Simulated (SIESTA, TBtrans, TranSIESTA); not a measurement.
# Green-function transport: 3 cation layers of cubic ZrO2(001), half an oxygen layer at either face, between Ni(100) leads, part 4 of 4

How much does the conductance of 3 cation layers of cubic ZrO2(001), half an oxygen layer at either face, between Ni(100) leads change when one lead's moments are turned? The current runs along the third cell vector; the first and last atoms are layers of the leads.

SIESTA 5.4.2, TranSIESTA 5.4.2 and TBtrans 5.4.2; PBE, numerical atomic orbitals (SZP), PseudoDojo norm-conserving files converted to PSML; Green functions with half-infinite leads (the session's first sound run).

So far, conductance (G₀): step 4 (T(E) at 0 V, case parallel) 0.108.

**6. Self-consistent junction, 0 V, case antiparallel**

This step: PBE, numerical atomic orbitals (SZP), PseudoDojo norm-conserving files converted to PSML; open system by non-equilibrium Green functions (TranSIESTA 5.4.2).

System of this step: 3 cation layers of cubic ZrO2(001), half an oxygen layer at either face, between Ni(100) leads, antiparallel. The cell holds 35 atoms: 26 Ni, 6 O and 3 Zr. Cell: a = 3.520 Å, b = 3.520 Å, c = 32.828 Å, α = 90.0°, β = 90.0°, γ = 90.0°. Regions: left electrode layer, 8 atoms (8 Ni); scattering region, 19 atoms (10 Ni, 6 O and 3 Zr); right electrode layer, 8 atoms (8 Ni). The structure's axis is c.

Changed here: antiparallel.

Input file DEV.fdf:

```
SystemLabel DEV
NumberOfAtoms 35
NumberOfSpecies 3
%block ChemicalSpeciesLabel
  1 28 Ni
  2 8 O
  3 40 Zr
%endblock ChemicalSpeciesLabel
LatticeConstant 1.0 Ang
%block LatticeVectors
  3.520000 0.000000 0.000000
  0.000000 3.520000 0.000000
  0.000000 0.000000 32.827771
%endblock LatticeVectors
AtomicCoordinatesFormat Ang
%block AtomicCoordinatesAndAtomicSpecies
  0.000000 0.000000 0.880000 1
  1.760000 1.760000 0.880000 1
  1.760000 0.000000 2.640000 1
  0.000000 1.760000 2.640000 1
  0.000000 0.000000 4.400000 1
  1.760000 1.760000 4.400000 1
  1.760000 0.000000 6.160000 1
  0.000000 1.760000 6.160000 1
  0.000000 0.000000 7.920000 1
  1.760000 1.760000 7.920000 1
  1.760000 0.000000 9.680000 1
  0.000000 1.760000 9.680000 1
  1.760000 0.000000 11.630000 2
  0.000000 0.000000 12.931295 3
  1.760000 0.000000 14.232590 2
  0.000000 1.760000 14.232590 2
  1.760000 1.760000 15.533886 3
  1.760000 0.000000 16.835181 2
  0.000000 1.760000 16.835181 2
  0.000000 0.000000 18.136476 3
  0.000000 1.760000 19.437771 2
  1.760000 0.000000 21.387771 1
  0.000000 1.760000 21.387771 1
  0.000000 0.000000 23.147771 1
  1.760000 1.760000 23.147771 1
  1.760000 0.000000 24.907771 1
  0.000000 1.760000 24.907771 1
  0.000000 0.000000 26.667771 1
  1.760000 1.760000 26.667771 1
  1.760000 0.000000 28.427771 1
  0.000000 1.760000 28.427771 1
  0.000000 0.000000 30.187771 1
  1.760000 1.760000 30.187771 1
  1.760000 0.000000 31.947771 1
  0.000000 1.760000 31.947771 1
%endblock AtomicCoordinatesAndAtomicSpecies
%block DM.InitSpin
  1 0.70
  2 0.70
  3 0.70
  4 0.70
  5 0.70
  6 0.70
  7 0.70
  8 0.70
  9 0.70
  10 0.70
  11 0.70
  12 0.70
  22 -0.70
  23 -0.70
  24 -0.70
  25 -0.70
  26 -0.70
  27 -0.70
  28 -0.70
  29 -0.70
  30 -0.70
  31 -0.70
  32 -0.70
  33 -0.70
  34 -0.70
  35 -0.70
%endblock DM.InitSpin
XC.Functional GGA
XC.Authors PBE
PAO.BasisSize SZP
PAO.EnergyShift 0.01 Ry
PAO.SplitNorm 0.15
Mesh.Cutoff 300 Ry
ElectronicTemperature 300 K
Spin polarized
MaxSCFIterations 200
SCF.MustConverge true
SCF.DM.Tolerance 0.002
SCF.H.Tolerance 0.03 eV
TS.SCF.DM.Tolerance 0.0001
TS.SCF.H.Tolerance 2.205e-04 Ry
SCF.Mixer.Method Pulay
SCF.Mixer.Weight 0.05
SCF.Mixer.History 10
WriteMullikenPop 1
%block kgrid.MonkhorstPack
  8 0 0 0.0
  0 8 0 0.0
  0 0 2 0.0
%endblock kgrid.MonkhorstPack
%block TS.Elecs
  Left
  Right
%endblock TS.Elecs
%block TS.Elec.Left
  HS ELEC.TSHS
  DM-init bulk
  chemical-potential Left
  semi-inf-direction -A3
  electrode-position 1
  bulk true
  Eta 0.0001 eV
  Out-of-core false
  tbt.Out-of-core false
%endblock TS.Elec.Left
%block TS.Elec.Right
  HS ELECR.TSHS
  DM-init bulk
  chemical-potential Right
  semi-inf-direction +A3
  electrode-position end -1
  bulk true
  Eta 0.0001 eV
  Out-of-core false
  tbt.Out-of-core false
%endblock TS.Elec.Right
%block TS.ChemPots
  Left
  Right
%endblock TS.ChemPots
%block TS.ChemPot.Left
  mu V/2
  contour.eq
    begin
      C-Left
      T-Left
    end
%endblock TS.ChemPot.Left
%block TS.Contour.C-Left
  part circle
  from -130.0 eV + V/2 to -10 kT + V/2
  points 40
  method g-legendre
%endblock TS.Contour.C-Left
%block TS.Contour.T-Left
  part tail
  from prev to inf
  points 10
  method g-fermi
%endblock TS.Contour.T-Left
%block TS.ChemPot.Right
  mu -V/2
  contour.eq
    begin
      C-Right
      T-Right
    end
%endblock TS.ChemPot.Right
%block TS.Contour.C-Right
  part circle
  from -130.0 eV - V/2 to -10 kT - V/2
  points 40
  method g-legendre
%endblock TS.Contour.C-Right
%block TS.Contour.T-Right
  part tail
  from prev to inf
  points 10
  method g-fermi
%endblock TS.Contour.T-Right
TS.Elecs.Neglect.Principal true
TS.Contours.Eq.Pole 2.5 eV
%block TS.Contours.nEq
  neq
%endblock TS.Contours.nEq
%block TS.Contour.nEq.neq
  part line
  from -|V|/2 - 5 kT to |V|/2 + 5 kT
  delta 0.02 eV
  method mid-rule
%endblock TS.Contour.nEq.neq
Diag.ParallelOverK true
SaveElectrostaticPotential true
DM.UseSaveDM true
SolutionMethod transiesta
TS.Voltage 0 eV
TS.SCF.dQ.Converge false
TS.Contours.nEq.Eta 0.005 eV
```

Launch:

```bash
OMP_NUM_THREADS=1 mpirun -n 4 siesta DEV.fdf > antiparallel.scf0.out
```

Output:

```text
[the stored log is cut in its middle, and the cycles with open boundaries fall in the cut; a charge line ahead of the cut is that of the start]
[set-up: chosen lines alone; mixer, timer, moment and ruler lines and repeats of a warning are left out throughout]
                           *  WELCOME TO SIESTA  *
reinit: Reading from file DEV.fdf
reinit: System Label: DEV
Semicore shell(s) with  8 electrons included in the valence for Ni
Semicore shell(s) with  8 electrons included in the valence for Zr
# WARNING: This information might be incomplete!
siesta: System type = bulk
[...]
siesta:         Corr. =    -884.452696
siesta:     Bulk bias =       0.000000
siesta:   Exch.-corr. =  -16720.590150
siesta:  Ion-electron = -445958.742265
siesta:       Ion-ion =   85290.989925
siesta:       Ekinion =       0.000000
siesta: D3 dispersion =       0.000000
siesta:         Total = -125499.596919
ts:         E-dN  =       0.000000
ts:     Band Stru =   -8166.322177
ts:       Kinetic =   24755.263986
ts:      Ion-elec = -434238.780879
ts:         Total = -148529.943286
siesta:         Fermi =      -3.365672
[...]
WARNING: BASIS_ENTHALPY and BASIS_HARRIS_ENTHALPY files are deprecated. They will be removed in future releases.
[...]
Job completed
Job completed
```

Elapsed: 28 min, on 4 MPI ranks of Arm Neoverse V1, shared host; peak memory 1.2 GiB.

This step gave:

```
orbitals                         : 431
excess charge of the open region : -0.017 e
```

Mulliken moment by element, in μB:

```
element  atoms    mean  spread (r.m.s.)   least  largest
     Ni     26  -0.053            0.701  -0.809    0.808
      O      6   0.000            0.015  -0.026    0.026
     Zr      3   0.000            0.109  -0.133    0.133
```

The atoms farthest from the mean of their element:

```
atom        x, y, z (Å)  Mulliken moment (μB)
Ni12   0.00, 1.76, 9.68                 0.808
Ni10   1.76, 1.76, 7.92                 0.724
 Ni9   0.00, 0.00, 7.92                 0.710
Ni22  1.76, 0.00, 21.39                -0.809
 Ni8   0.00, 1.76, 6.16                 0.692
 Ni7   1.76, 0.00, 6.16                 0.692
 Ni6   1.76, 1.76, 4.40                 0.691
 Ni5   0.00, 0.00, 4.40                 0.691
```

The open region is not held to a fixed charge; it ends 0.017 electron under neutrality, which is small. The largest force on an atom between the electrode layers and over 3 Å from them is 1.6 eV/Å, so this geometry lies well off its minimum at this level.

**7. T(E) at 0 V, case antiparallel**

This step: PBE, numerical atomic orbitals (SZP), PseudoDojo norm-conserving files converted to PSML; open system by non-equilibrium Green functions (TBtrans 5.4.2).

Input file TBT.fdf:

```
TS.Voltage 0 eV
%block TBT.k
  14 0 0 0.0
  0 14 0 0.0
  0 0 1 0.0
%endblock TBT.k
%block TBT.Contour.line
  from -1.02 eV to 1.02 eV
  delta 0.04 eV
  method mid-rule
%endblock TBT.Contour.line
TBT.T.Bulk true
TBT.DOS.Gf true
TBT.T.Eig 0
TBT.Elecs.Eta 0.0001 eV
%include DEV.fdf
```

Launch:

```bash
OMP_NUM_THREADS=1 mpirun -n 4 tbtrans TBT.fdf > antiparallel.tbt0.out
```

Output:

```text
[set-up: chosen lines alone; mixer, timer, moment and ruler lines and repeats of a warning are left out throughout]
                           *  WELCOME TO TBtrans  *
reinit: Reading from file TBT.fdf
reinit: System Label: DEV
tbt: Number of transport k-points = 100
tbt: Electronic temperature (reference)             =  300.0000 K
tbt: No applied bias
tbt:           >> Electrodes <<
tbt: >> Left
tbt:   Chemical shift                               =    0.000000 eV
tbt:   Electronic temperature                       =  300.000000 K
[...]
Left principal cell is perfect!
 Right principal cell is perfect!
Region (19): [A]-device
  [ 9 -- 27 ]
  [ 1 -- 8 ]
  [ 9 -- 14 ]
  [ 28 -- 35 ]
Region (4): [TRI] device region
tbt: [memory] sum of electrode and sparse: 7.886 MB
tbt: Estimated file size of DEV.TBT_UP.nc: 8.452 MB
[...]
Currents (ensure entire Fermi function window):
Left -> Right, V [V] / I [A]:  0.00000     V /  0.00000     A
Left -> Right, V [V] / P [W]:  0.00000     V /  0.00000     W
[...]
tbt: Estimated file size of DEV.TBT_DN.nc: 8.452 MB
[...]
Currents (ensure entire Fermi function window):
Left -> Right, V [V] / I [A]:  0.00000     V /  0.00000     A
Left -> Right, V [V] / P [W]:  0.00000     V /  0.00000     W
```

Elapsed: 5.5 min, on 4 MPI ranks; peak memory 0.25 GiB.

This step gave:

| Item | Value |
| --- | --- |
| transmission of spin up | 0.06771 |
| transmission of spin down | 0.06863 |
| conductance | 0.08919 G₀ |
| conductance per area | 5.58e13 S/m² |

Each spin. Transmission against energy, zero at the Fermi level:

```
energy (eV)       up     down
     -1.000  0.00451  0.00455
     -0.920  0.00638  0.00643
     -0.800   0.0142   0.0150
     -0.720   0.0397   0.0399
     -0.600   0.0154   0.0153
     -0.520   0.0249   0.0249
     -0.440   0.0265   0.0266
     -0.320   0.0444   0.0444
     -0.240   0.0672   0.0669
     -0.160   0.0821   0.0817
     -0.080   0.0971   0.0967
     -0.040   0.0934   0.0934
      0.000   0.0677   0.0686
      0.040   0.0949   0.0949
      0.160    0.156    0.155
      0.240    0.146    0.146
      0.320    0.196    0.195
      0.360    0.239    0.239
      0.440    0.234    0.233
      0.520    0.184    0.185
      0.600   0.0947   0.0950
      0.720   0.0696   0.0696
      0.800   0.0786   0.0782
      0.840   0.0796   0.0800
      0.920   0.0934   0.0932
      1.000    0.116    0.116
```

The conductance is 0.0892 G0, 17 % under that of the case parallel. That is a thermal mean; T at the Fermi level itself gives 0.0682 G0, and T(E) is not smooth near it. Per area that is a resistance of 0.0179 Ω µm².

**8. Magnetoresistance**

This step: magnetoresistance from the two alignments (SIESTA post-processed).

The two alignments give the magnetoresistance, (G parallel − G antiparallel) / G antiparallel.

Numbers from this step:

* conductance, parallel: 0.1079 G₀
* conductance, antiparallel: 0.08919 G₀
* magnetoresistance: 20.97 %

**9. Results**

```json
{
 "conductance, parallel": "0.108 G₀",
 "conductance, antiparallel": "0.0892 G₀",
 "magnetoresistance": "21.0 %"
}
```

**Reading.** Turning one lead's moments takes the conductance from 0.108 to 0.0892 G0, a magnetoresistance of (0.1079 − 0.08919) / 0.08919 = 21.0 %. In the case parallel the junction passes 3.7 % of what the lead's channels allow. Its spin polarisation (up − down)/(up + down) at the Fermi level is 35 %, and it runs from 16 to 35 % within 0.08 eV. The geometry stands as built, unrelaxed; at zero bias the first case bears forces up to 1.6 eV/Å on atoms away from the electrode layers. In the case antiparallel T(E), summed over spins, doesn't run one way near the Fermi level; it lies from 0.14 to 0.29 within 0.08 eV. The transverse mesh and the energy step were not refined, so the conductance is not shown to be converged. TranSIESTA warns that the electrodes have fewer than the 20 k-points along the current that it recommends. The barrier is strained to the lead's lattice, with one termination and registry; semilocal functionals give it too small a gap. Moments are collinear throughout. Of the session's 8 records, 1 is not shown: repeated electrode runs and relaxations, cycles of the same form as earlier ones, some side tests of settings, or summaries that rest on unsound runs.

[Logs are printed without paths, hosts, clocks, repeated set-up lines and the standing remarks that a program may print on its own settings, such as how far it seeks lower states.]

[Hosts, paths, dates, database ids (printed as entryN), source tags and the programs' standing remarks are cut or masked in the printed files.]

[The hand estimate by Mott's formula is printed only where it lies within 25 % of the full integral.]
